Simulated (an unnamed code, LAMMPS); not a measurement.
## Finding the fault: amorphous Hg19Zn14Se13S20 (66 atoms)

Program: the unnamed code. The cell: 19 Hg, 14 Zn, 13 Se and 20 S.

Contents of input.yaml:

```yaml
crystal:
  lattice:
    - [9.38632, 0.0, 0.0]
    - [0.0, 9.38632, 0.0]
    - [0.0, 0.0, 9.38632]
  atoms:
    - { symbol: Hg, position: [0.1397, 0.95529, 0.33729] }
    - { symbol: Hg, position: [0.32593, 0.79877, 0.58557] }
    - { symbol: Hg, position: [0.46406, 0.84825, 0.27213] }
    - { symbol: Hg, position: [0.45994, 0.60561, 0.76854] }
    - { symbol: Hg, position: [0.47783, 0.2171, 0.85434] }
    - { symbol: Hg, position: [0.19197, 0.67657, 0.77633] }
    - { symbol: Hg, position: [0.17467, 0.66238, 0.05658] }
    - { symbol: Hg, position: [0.2897, 0.90223, 0.9291] }
    - { symbol: Hg, position: [0.95844, 0.78982, 0.62027] }
    - { symbol: Hg, position: [0.41962, 0.44464, 0.16622] }
    - { symbol: Hg, position: [0.13885, 0.23736, 0.98274] }
    - { symbol: Hg, position: [0.2596, 0.41366, 0.81583] }
    - { symbol: Hg, position: [0.4236, 0.31287, 0.51643] }
    - { symbol: Hg, position: [0.68304, 0.36822, 0.03158] }
    - { symbol: Hg, position: [0.6866, 0.69626, 0.09114] }
    - { symbol: Hg, position: [0.30885, 0.59637, 0.41036] }
    - { symbol: Hg, position: [0.62438, 0.66519, 0.45292] }
    - { symbol: Hg, position: [0.96378, 0.61028, 0.28995] }
    [... 42 atom lines left out ...]
    - { symbol: S, position: [0.71161, 0.19396, 0.27711] }
    - { symbol: S, position: [0.42946, 0.12754, 0.40214] }
    - { symbol: S, position: [0.84388, 0.7149, 0.93897] }
    - { symbol: S, position: [0.01243, 0.58789, 0.69172] }
    - { symbol: S, position: [0.22223, 0.32352, 0.62262] }
    - { symbol: S, position: [0.9689, 0.3601, 0.16142] }
kpoints:
  mp_grid: { grid: [1, 1, 1] }
hamiltonian:
  xc: pbe
  pseudopotentials: { kind: paw, core: large }
scf:
  occupations: { method: gaussian, width: 0.025 }
  max_iter: 75
output:
  forces: true
```

Run with:

```
$ dft run input.yaml --threads 8 --pin off --max-ram 15872MiB --backend cpu --events-out ev --progress --plain --runs-dir out
```

Numbers of over 12 decimals in the logs are rounded to 6 here.

Log:

```text
Engine: dft, aarch64-unknown-linux-gnu
Pseudopotentials: kind: paw
Pseudopotential: Hg, paw, valence charge 12, recommended cutoff 420 eV (normal), Hg.paw#standard-large-core
Pseudopotential: Zn, paw, valence charge 12, recommended cutoff 420 eV (normal), Zn.paw
Pseudopotential: Se, paw, valence charge 6, recommended cutoff 420 eV (normal), Se.paw#standard-large-core
Pseudopotential: S, paw, valence charge 6, recommended cutoff 420 eV (normal), S.paw
[... 5 lines on functional and potentials left out ...]
Crystal: 66 atoms, lattice volume = 826.963 Å³
Basis set: ecut = 420 eV, 16279 PW (Γ), exchange–correlation on 128×128×128 points (8 copies of the dense FFT grid, shifted against one another)
Bands: 363, of which v1, the nominal top of the filled ones, is band 297 counted from 1 (296 counted from 0)
Symmetry: 1 space group operations
Space group: P1 (ITA 1), of the structure as read, at distance tolerance 9.4e-5 Å
k-points: 1
[... 9 lines on functional and potentials left out ...]
Initial density: superposition of atomic densities (chi_scale 0.1, normalization cell, long waves kept (reshape's long-wave potential 0.31 eV rms))
Initial wavefunctions: pseudopotential atomic-orbital guess
Functional: x = pbe(κ = 0.804, μ = 0.219515), c = pbe(β = 0.066725)
SCF iter   1: F=—  HF=-306998.306117 eV  |F-HF|=—  |Δ(HF+E_count)|=         —  Δρ=6.96e-2  dr2=1.31e2  ethr=3.10e-3  ⟨swp⟩=9.0  Hψ=2131  notcnv=0  defer=43
preconditioner: auto → Resta (q_TF=auto, 2.582 Å⁻¹)  ε∞=6.7  [insulator: Δε(μ)=0.288 eV  Ē_g=13.210 eV  σ=0.025 eV  W_gap=1.00  n_scr=250 (ndim 8)  ℏωp=31.5 eV  f_vac=0.000  D(μ)=0.00/eV (n_scr^D=0)  ε∞_Penn≈6.7]
SCF iter   2: F=—  HF=-306974.716847 eV  |F-HF|=—  |Δ(HF+E_count)|=    2.36e1  Δρ=3.33e-2  dr2=1.20e1  ethr=3.10e-3  ⟨swp⟩=4.0  Hψ=694  notcnv=0  defer=61
SCF iter   3: F=—  HF=-306971.406935 eV  |F-HF|=—  |Δ(HF+E_count)|=    3.31e0  Δρ=1.36e-2  dr2=2.51e0  ethr=2.02e-3  ⟨swp⟩=3.0  Hψ=816  notcnv=0  defer=61
SCF iter   4: F=—  HF=-306970.908638 eV  |F-HF|=—  |Δ(HF+E_count)|=   4.98e-1  Δρ=1.00e-2  dr2=6.16e-1  ethr=4.22e-4  ⟨swp⟩=3.0  Hψ=633  notcnv=0  defer=61
SCF iter   5: F=—  HF=-306970.693561 eV  |F-HF|=—  |Δ(HF+E_count)|=   2.15e-1  Δρ=2.28e-3  dr2=4.99e-2  ethr=1.04e-4  ⟨swp⟩=3.0  Hψ=695  notcnv=0  defer=61
SCF iter   6: F=—  HF=-306970.690501 eV  |F-HF|=—  |Δ(HF+E_count)|=   3.06e-3  Δρ=9.66e-4  dr2=2.17e-2  ethr=8.40e-6  ⟨swp⟩=3.0  Hψ=689  notcnv=0  defer=42
automatic band count: iteration 6 solves 344 bands in place of 363: the levels show a gap, and the empty bands left out lie too high to hold charge; the band table lists the bands solved (type scf.n_extra_bands for more)
SCF iter   7: F=—  HF=-306970.689815 eV  |F-HF|=—  |Δ(HF+E_count)|=   6.86e-4  Δρ=3.40e-4  dr2=1.26e-3  ethr=3.66e-6  ⟨swp⟩=4.0  Hψ=631  notcnv=0  defer=42
SCF iter   8: F=—  HF=-306970.690054 eV  |F-HF|=—  |Δ(HF+E_count)|=   2.39e-4  Δρ=2.53e-4  dr2=4.62e-4  ethr=2.12e-7  ⟨swp⟩=3.0  Hψ=712  notcnv=0  defer=42
SCF iter   9: F=—  HF=-306970.691550 eV  |F-HF|=—  |Δ(HF+E_count)|=   1.50e-3  Δρ=6.15e-5  dr2=3.57e-5  ethr=7.77e-8  ⟨swp⟩=2.0  Hψ=612  notcnv=0  defer=42
SCF iter  10: F=—  HF=-306970.691561 eV  |F-HF|=—  |Δ(HF+E_count)|=   1.19e-5  Δρ=2.60e-5  dr2=7.90e-6  ethr=6.02e-9  ⟨swp⟩=3.0  Hψ=686  notcnv=0  defer=42
SCF iter  11: F=—  HF=-306970.691566 eV  |F-HF|=—  |Δ(HF+E_count)|=   4.28e-6  Δρ=1.12e-5  dr2=1.45e-6  ethr=1.33e-9  ⟨swp⟩=2.0  Hψ=599  notcnv=0  defer=42
SCF iter  12: F=-306970.691566 eV  HF=-306970.691566 eV  |F-HF|=4.11e-7  |Δ(HF+E_count)|=   2.76e-7  Δρ=6.97e-6  dr2=2.87e-7  ethr=1.39e-10  ⟨swp⟩=6.0  Hψ=1500  notcnv=0
SCF 1 converged in 12 iterations: F = -306970.691566 eV  dr2 = 2.87e-7
[...]
SCF converged after 12 iterations
Free energy (F): -306970.691566 eV
Harris-Foulkes:  -306970.691566 eV  (|F-HF|=4.11e-7)
Internal energy: -306970.691259 eV  (E = F + TS)
E sigma→0 (E₀):  -306970.691412 eV
Entropy (-TS):   -0.000306 eV (-0.005 meV/atom)
Fermi energy:    18.905776 eV
--- Per-component energies (eV) ---
  E_band       = 5485.486457
  E_kinetic    = 12858.669090
  E_local      = -35960.570512  (includes V_loc(G=0)·N_el)
  E_nonlocal   = 14336.894080
  E_hartree    = 14851.195409
  E_xc         = -12352.902908
  E_vxc        = -6834.760108  (∫ρ·V_xc dr)
  E_paw        = -253160.954948  (= ΣΔE_a)
  E_vpaw       = -8617.099952  (= ΣTr[D̂ρ^β])
  E_aug_tail   = -0.010657  (compensation charges beyond the density's cutoff)
  E_ewald      = -47543.010812
  E_smearing   = -0.000306  (= −TS)
  E_closure    = -0.000000  (closes the sum)
  Σ components = -306970.691566   (vs F -306970.691566, Δ=0.00e0)
--- Forces (eV/Å), atoms counted from 1 ---
  atom   1  Hg     1.18451621    -4.83259011     2.67778622
  atom   2  Hg    -4.37016435    -5.55195694     4.37836149
  atom   3  Hg     0.46561362     0.05232495     3.55302750
  atom   4  Hg    -6.35835606     1.21624849    -5.39520389
  atom   5  Hg     3.92893359    -1.40752369     1.57074693
  atom   6  Hg     8.43078916    -0.52222557     1.73949205
  atom   7  Hg    -1.23923371     0.14942745    -3.55528879
  atom   8  Hg     2.57227750    -5.48823734    -1.30251669
  atom   9  Hg     8.82337354    10.42246767    -0.88277019
  atom  10  Hg     4.11153200    -2.84104354     0.89613426
  atom  11  Hg    -6.95331271    -0.95527446     1.43739908
  atom  12  Hg     1.28264001     2.86082091     2.32310063
  atom  13  Hg    -4.86575437     3.18572394     0.71737072
  atom  14  Hg     0.48575448    -1.45154157     3.04253982
[...]
atom  65  S     -0.89563004     1.37916966    -5.60016969
  atom  66  S     -0.78477320     3.49981047    -6.05683022
  max |Σ_I F_I| component: 7.93e-5 eV/Å
```

It took 12 s on 8 threads of Arm Neoverse N1, shared host; peak memory 1.2 GiB.

The column dr2 measures how far the density is from self-consistency, as an energy; F and HF (Harris–Foulkes) agree once it is small.

Against a sound run (Kohn-Sham DFT, PBE, PAW (set soft_2, large core), plane waves):

- r.m.s. difference of force components: 3125 meV/Å
- longest difference of force vectors: 13450 meV/Å
- force difference over r.m.s. force: 898.3 %

**Question.** What is wrong with this input, and how is it mended?

A lattice far too small: crystal.lattice = [[9.38632, 0.0, 0.0], [0.0, 9.38632, 0.0], [0.0, 0.0, 9.38632]].

The fix is to restore the lattice.

The run converged all the same, so the exit status doesn't show the fault.

[Logs are printed without paths, hosts, clocks, repeated set-up lines and the standing remarks that a program may print on its own settings, such as how far it seeks lower states.]

[Hosts, paths, dates, database ids (printed as entryN), source tags and the programs' standing remarks are cut or masked in the printed files.]
